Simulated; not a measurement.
# KTaTe3 (built on the sites of a database entry of KTaO3): phonon inputs changed, part 2 of 2

Wanted: the effect of changed and faulty phonon settings on KTaTe3 (built on the sites of a database entry of KTaO3).

DFT PBEsol, scalar-relativistic, plane waves, PAW.

So far, highest frequency on the path or at a solved wavevector (cm⁻¹): step 3 (response at finite wavevector) 209.

The structure was built from a prototype and need not be the compound's stable phase.

## 4. Test: a larger cell

The change under test: a larger cell. A larger cell should soften most modes. Against the base run the input also has a cap on SCF iterations.

Input file input.yaml:

```yaml
crystal:
  lattice:
    - [5.7746792346, 0.0, 0.0]
    - [0.0, 5.7746792346, 0.0]
    - [0.0, 0.0, 5.7746792346]
  atoms:
    - { symbol: K, position: [0.5, 0.5, 0.5] }
    - { symbol: Ta, position: [0.0, 0.0, 0.0] }
    - { symbol: Te, position: [0.5, 0.0, 0.0] }
    - { symbol: Te, position: [0.0, 0.5, 0.0] }
    - { symbol: Te, position: [0.0, 0.0, 0.5] }
kpoints:
  mp_grid: { grid: [8, 8, 8] }
hamiltonian:
  xc: pbesol
scf:
  occupations: { method: methfessel_paxton, width: 0.2 }
  max_iter: 50
output:
  eigenvalues: true
phonons:
  method: dfpt
  qmesh: [2, 2, 2]
  temperatures: { t_max: 1000, t_step: 50 }
  qpath:
    path:
      - [[0.0, 0.0, 0.0], [0.0, 0.5, 0.0], [0.5, 0.5, 0.0], [0.0, 0.0, 0.0], [0.5, 0.5, 0.5], [0.0, 0.5, 0.0]]
      - [[0.5, 0.5, 0.5], [0.5, 0.5, 0.0]]
    npoints: 10
```

Launch:

```
$ dft run input.yaml --threads 8 --pin off --max-ram 14336MiB --backend cpu --events-out ev --progress --plain --runs-dir out
```

Numbers of over 12 decimals in the logs are rounded to 6 here.

The log of the run:

```text
Engine: dft, aarch64-unknown-linux-gnu
Pseudopotentials: kind: paw
Pseudopotential: K, paw, valence charge 9, recommended cutoff 420 eV (normal), K.paw
Pseudopotential: Ta, paw, valence charge 13, recommended cutoff 420 eV (normal), Ta.paw
Pseudopotential: Te, paw, valence charge 16, recommended cutoff 420 eV (normal), Te.paw
Functional definition: PBEsol
  exchange = pbesol_x
  correlation = pbesol_c
Crystal: 5 atoms, lattice volume = 192.568 Å³
Basis set: ecut = 420 eV, 3791 PW (Γ), exchange–correlation on 80×80×80 points (8 copies of the dense FFT grid, shifted against one another)
Bands: 42, of which v1, the nominal top of the filled ones, is band 35 counted from 1 (34 counted from 0)
Symmetry: 48 space group operations
k-points: 35 of 512
Non-local potential: K, projectors of the file, l = 0: 3, l = 1: 2, l = 2: 2
Non-local potential: Ta, projectors of the file, l = 0: 3, l = 1: 2, l = 2: 2, l = 3: 1
Non-local potential: Te, projectors of the file, l = 0: 2, l = 1: 2, l = 2: 2, l = 3: 2
PAW form: soft (Blöchl's): semilocal exchange-correlation on the pseudo side does not see the compensation charge
PAW frozen core: K, regenerated for the run's functional, and the local potential with it (the file was generated under x = pbe(κ = 0.804, μ = 0.219515), c = pbe(β = 0.066725))
PAW frozen core: Ta, regenerated for the run's functional, and the local potential with it (the file was generated under x = pbe(κ = 0.804, μ = 0.219515), c = pbe(β = 0.066725))
PAW frozen core: Te, regenerated for the run's functional, and the local potential with it (the file was generated under x = pbe(κ = 0.804, μ = 0.219515), c = pbe(β = 0.066725))
PAW one-centre angular grid: K, 110 points (default); XC on 64 Gauss nodes
PAW one-centre angular grid: Ta, 590 points (default); XC on 64 Gauss nodes
PAW one-centre angular grid: Te, 590 points (default); XC on 64 Gauss nodes
Initial density: superposition of atomic densities (neutral atoms: chi_scale 0, normalization atom), corrected by the library's trained network
Initial wavefunctions: pseudopotential atomic-orbital guess
Functional: x = pbesol(κ = 0.804, μ = 0.123457), c = pbesol(β = 0.046)
SCF iter   1: F=—  HF=-32027.833745 eV  |F-HF|=—  |Δ(HF+E_count)|=         —  Δρ=2.30e-3  dr2=1.35e-2  ethr=1.77e-3  ⟨swp⟩=6.6  Hψ=5904  notcnv=0
preconditioner: auto → LDOS  [metal: Δε(μ)=0.009 eV  Ē_g=8.383 eV  σ=0.200 eV  W_gap=0.04  n_scr=32 (ndim 8)  ℏωp=14.7 eV  f_vac=0.103  D(μ)=5.48/eV (n_scr^D=32)  β→1.0]
SCF iter   2: F=—  HF=-32027.833244 eV  |F-HF|=—  |Δ(HF+E_count)|=   5.01e-4  S|Δr|=    0.00e0  Δρ=4.98e-4  dr2=3.64e-4  ethr=1.93e-5  ⟨swp⟩=2.3  Hψ=2987  notcnv=0
SCF iter   3: F=—  HF=-32027.833210 eV  |F-HF|=—  |Δ(HF+E_count)|=   3.39e-5  S|Δr|=    0.00e0  Δρ=2.11e-4  dr2=1.64e-4  ethr=5.20e-7  ⟨swp⟩=2.1  Hψ=2681  notcnv=0
SCF iter   4: F=—  HF=-32027.833160 eV  |F-HF|=—  |Δ(HF+E_count)|=   5.00e-5  S|Δr|=    0.00e0  Δρ=4.21e-5  dr2=3.71e-6  ethr=2.34e-7  ⟨swp⟩=2.0  Hψ=2658  notcnv=0
SCF iter   5: F=—  HF=-32027.833160 eV  |F-HF|=—  |Δ(HF+E_count)|=   1.14e-7  S|Δr|=    0.00e0  Δρ=1.16e-5  dr2=4.42e-7  ethr=5.29e-9  ⟨swp⟩=2.0  Hψ=2674  notcnv=0
SCF iter   6: F=—  HF=-32027.833160 eV  |F-HF|=—  |Δ(HF+E_count)|=   7.70e-8  S|Δr|=    0.00e0  Δρ=2.54e-6  dr2=1.48e-8  ethr=6.32e-10  ⟨swp⟩=2.0  Hψ=1689  notcnv=0
SCF iter   7: F=—  HF=-32027.833160 eV  |F-HF|=—  |Δ(HF+E_count)|=   1.15e-9  S|Δr|=    0.00e0  Δρ=4.04e-7  dr2=3.46e-10  ethr=2.11e-11  ⟨swp⟩=2.4  Hψ=2648  notcnv=0
SCF iter   8: F=—  HF=-32027.833160 eV  |F-HF|=—  |Δ(HF+E_count)|=  1.60e-10  S|Δr|=    0.00e0  Δρ=1.38e-7  dr2=3.27e-11  ethr=1.00e-12  ⟨swp⟩=2.0  Hψ=2036  notcnv=0
SCF iter   9: F=-32027.833160 eV  HF=-32027.833160 eV  |F-HF|=7.28e-12  |Δ(HF+E_count)|=  7.28e-12  S|Δr|=    0.00e0  Δρ=2.98e-8  dr2=2.10e-12  ethr=1.00e-12  ⟨swp⟩=8.7  Hψ=7005  notcnv=0
SCF 1 converged in 9 iterations: F = -32027.833160 eV  dr2 = 2.10e-12
[...]
eigensolver tolerance schedule: the retry pair's looser diagonalisation over-reported the residual by 129031.23 of it (diagonalisation noise at an unbounded share of the residual, at the tolerance the schedule requests for it); recorded, not acted on — ethr = c·dr2/N_el stays at c = 1.0e-1
[...]
SCF 2 converged in 7 iterations: F = -32027.833160 eV  dr2 = 8.08e-12
phonons: the bands overlap, so this run is a metal and interpolates without the dipole-dipole term. If the crystal is really an insulator or semiconductor, its LO-TO splitting is missing
NSCF: frozen V_eff on 35 k-points
NSCF: frozen V_eff on 125 k-points
DFPT response loops at q = (0, 0, 0) (fractional): preconditioner auto → Kerker (q_TF=auto, 2.305 Å⁻¹) (partly filled bands, converged f_vac=0.085); β = 1.00, the filter's whole step (`scf.mixing.beta` (0.50) is not read by the response loops under this deck's `scf.mixing.preconditioner`; to damp them name `kerker` or `kerker_dos`, under which they read `scf.mixing.beta`, and type it under 1.00, their step now; both keys bind the ground state too); Broyden in place of MSR1
NSCF: frozen V_eff on 250 k-points
DFPT response loops at q = (0, 0, -0.5) (fractional): mixed as the last ones told, above
NSCF: frozen V_eff on 250 k-points
DFPT response loops at q = (0, -0.5, -0.5) (fractional): mixed as the last ones told, above
```

Run time: 4 min. Hardware: 8 threads of Arm Neoverse V1, shared host; peak memory 2.9 GiB.

The run was cut off at the time limit after its SCF cycle had converged; no result of it is taken.

The program's message: “Warning: RAYON_”

The fault put into the input: a cell 6 % too long on each side.

## 5. Test: shifted k mesh

The change under test: shifted k mesh. A shifted mesh samples other points and can lower the symmetry.

input.yaml, the sections that differ from step 4:

```yaml
crystal:
  lattice:
    - [5.4478105987, 0.0, 0.0]
    - [0.0, 5.4478105987, 0.0]
    - [0.0, 0.0, 5.4478105987]
  atoms:
    - { symbol: K, position: [0.5, 0.5, 0.5] }
    - { symbol: Ta, position: [0.0, 0.0, 0.0] }
    - { symbol: Te, position: [0.5, 0.0, 0.0] }
    - { symbol: Te, position: [0.0, 0.5, 0.0] }
    - { symbol: Te, position: [0.0, 0.0, 0.5] }
kpoints:
  mp_grid: { grid: [8, 8, 8], shift: [0.5, 0.5, 0.5] }
scf:
  occupations: { method: methfessel_paxton, width: 0.2 }
# hamiltonian, output, phonons: as in step 4
```

The log of the run:

```text
[...]
Crystal: 5 atoms, lattice volume = 161.684 Å³
Basis set: ecut = 420 eV, 3119 PW (Γ), exchange–correlation on 80×80×80 points (8 copies of the dense FFT grid, shifted against one another)
Bands: 42, of which v1, the nominal top of the filled ones, is band 35 counted from 1 (34 counted from 0)
Symmetry: 48 space group operations
k-points: 20 of 512
[...]
SCF iter   1: F=—  HF=-32028.591251 eV  |F-HF|=—  |Δ(HF+E_count)|=         —  Δρ=3.21e-3  dr2=2.74e-2  ethr=1.77e-3  ⟨swp⟩=7.0  Hψ=3503  notcnv=0
[...]
SCF iter   8: F=-32028.586878 eV  HF=-32028.586878 eV  |F-HF|=7.28e-12  |Δ(HF+E_count)|=  5.09e-11  S|Δr|=    0.00e0  Δρ=6.11e-8  dr2=2.56e-12  ethr=1.00e-12  ⟨swp⟩=9.4  Hψ=5107  notcnv=0
SCF 1 converged in 8 iterations: F = -32028.586878 eV  dr2 = 2.56e-12
[...]
k-points: 35 of 512
[...]
SCF iter   8: F=-32028.554052 eV  HF=-32028.554052 eV  |F-HF|=1.82e-11  |Δ(HF+E_count)|=  1.09e-11  S|Δr|=    0.00e0  Δρ=5.05e-8  dr2=3.04e-12  ethr=1.00e-12  ⟨swp⟩=4.8  Hψ=4349  notcnv=0
SCF 2 converged in 8 iterations: F = -32028.554052 eV  dr2 = 3.04e-12
[...]
SCF converged after 8 iterations
[...]
Free energy (F): -32028.586878 eV
[...]
Internal energy: -32028.607281 eV  (E = F + TS)
E sigma→0 (E₀):  -32028.591979 eV
Entropy (-TS):   0.020403 eV (4.081 meV/atom)
Fermi energy:    8.453019 eV
Step filling:    the computed levels leave a gap of 0.1858 eV = 0.9 smearing widths at the electron count; against every level under it full and every level over it empty, smearing changes F+E_penalty+E_count by +9.841 meV and its σ→0 estimate by +4.740 meV
[...]
--- Band table (eV; the first three rows and the last of 20) ---
  k-point 0: bands = [... 31 lower, 7.1253, 7.2804, 7.7146, 7.7146, 8.0434, 8.0434, 8.1159, 9.6131, ... 3 higher]
  k-point 1: bands = [... 31 lower, 6.9339, 7.1721, 7.2060, 7.6709, 8.0140, 8.6265, 8.6440, 9.6447, ... 3 higher]
  k-point 2: bands = [... 31 lower, 6.4898, 6.9421, 7.0305, 7.6632, 8.0206, 9.2702, 9.2738, 9.6801, ... 3 higher]
  k-point 19: bands = [... 31 lower, 4.2871, 8.6502, 8.6502, 8.7273, 9.5929, 9.6352, 9.6352, 10.7174, ... 3 higher]
[...]
ASR residual: 8.275e-5 → 0.000e0 eV/Å²; symmetrization residual: 1.703e-5 eV/Å²
  ASR residual per site (eV/Å²): 9.68e-6 2.88e-5 8.27e-5 8.27e-5 8.27e-5
[...]
--- Phonons (arbitrary-q DFPT): 4 irreducible q on the 2×2×2 mesh ---
[...]
interpolated dispersion: 62 rows × 15 modes
[...]
```

The job ended after 3 min (8 threads; peak memory 1.7 GiB).

This step gave:

- sum-rule residual before enforcement: 8.27e-5 eV/Å²
- lowest frequency on the path: -36.74 cm⁻¹
- highest frequency on the path or at a solved wavevector: 209.2 cm⁻¹
- highest optical mode at the zone centre (no LO-TO term): 179.8 cm⁻¹
- lowest optical zone-centre mode: 18.93 cm⁻¹
- lowest mode on the q mesh (acoustic modes at Γ apart): -36.74 cm⁻¹

Frequencies (cm⁻¹) solved at each irreducible wavevector; negative means imaginary. Frequencies by wavevector, by row:

```tsv
q in reciprocal lattice units	star	mode 1	mode 2	mode 3	mode 4	mode 13	mode 14	mode 15
0 0 0	1	0	0	0	18.9	179.8	179.8	179.8
0 0 -0.5	3	-16.9	-16.9	35.6	35.6	177.5	177.5	184.4
0 -0.5 -0.5	3	-36.1	-27.2	42.9	42.9	116.6	175.5	197.1
-0.5 -0.5 -0.5	1	-36.7	-36.7	-36.7	52.2	113.8	113.8	209.2
```

Patterns of degenerate modes are one choice out of their space. The modes at Γ (shares of kinetic energy by element, %):

```tsv
mode	frequency (cm⁻¹)	symmetry	K %	Ta %	Te %
1	0.0	acoustic	6	30	64
2	0.0	acoustic	6	30	64
3	0.0	acoustic	6	30	64
4	18.9	T1u	16	47	37
5	18.9	T1u	16	47	37
6	18.9	T1u	16	47	37
7	37.4	T2u	0	0	100
8	37.4	T2u	0	0	100
9	37.4	T2u	0	0	100
10	62.2	T1u	78	2	20
11	62.2	T1u	78	2	20
12	62.2	T1u	78	2	20
13	179.8	T1u	0	20	80
14	179.8	T1u	0	20	80
15	179.8	T1u	0	20	80
```

With shifted k mesh the modes on the same q mesh, paired by rank, move by up to 81.6 cm⁻¹.

## 6. Results

| Item | Value |
| --- | --- |
| highest optical mode at the zone centre (no LO-TO term), base | 182 cm⁻¹ |
| lowest optical zone-centre mode, base | 13.7 cm⁻¹ |
| highest optical mode at the zone centre (no LO-TO term), shifted k mesh | 180 cm⁻¹ |
| lowest optical zone-centre mode, shifted k mesh | 18.9 cm⁻¹ |

In words: With a larger cell the run was stopped at its time limit after 240 s, which says nothing on the setting. With shifted k mesh the modes on the same q mesh, paired by rank, move by up to 81.6 cm⁻¹. The base run itself has imaginary modes: it ran to its end, but the structure is not a minimum. With no gap, or one that is small against the smearing, the frequencies hang on the k mesh and the smearing, most of all near Kohn anomalies. An optical mode within 15 cm⁻¹ of zero is at the mercy of small errors in the force constants, and even its sign is uncertain. Spin-orbit coupling is left out, which can matter for the heavy elements here. The starting cell was built on a prototype and not taken from a measurement, so the phase need not exist. These are harmonic frequencies at zero temperature: anharmonic shifts, linewidths and thermal expansion are left out.

[Logs are printed without paths, hosts, clocks, repeated set-up lines and the standing remarks that a program may print on its own settings, such as how far it seeks lower states.]

[Hosts, paths, dates, database ids (printed as entryN), source tags and the programs' standing remarks are cut or masked in the printed files.]
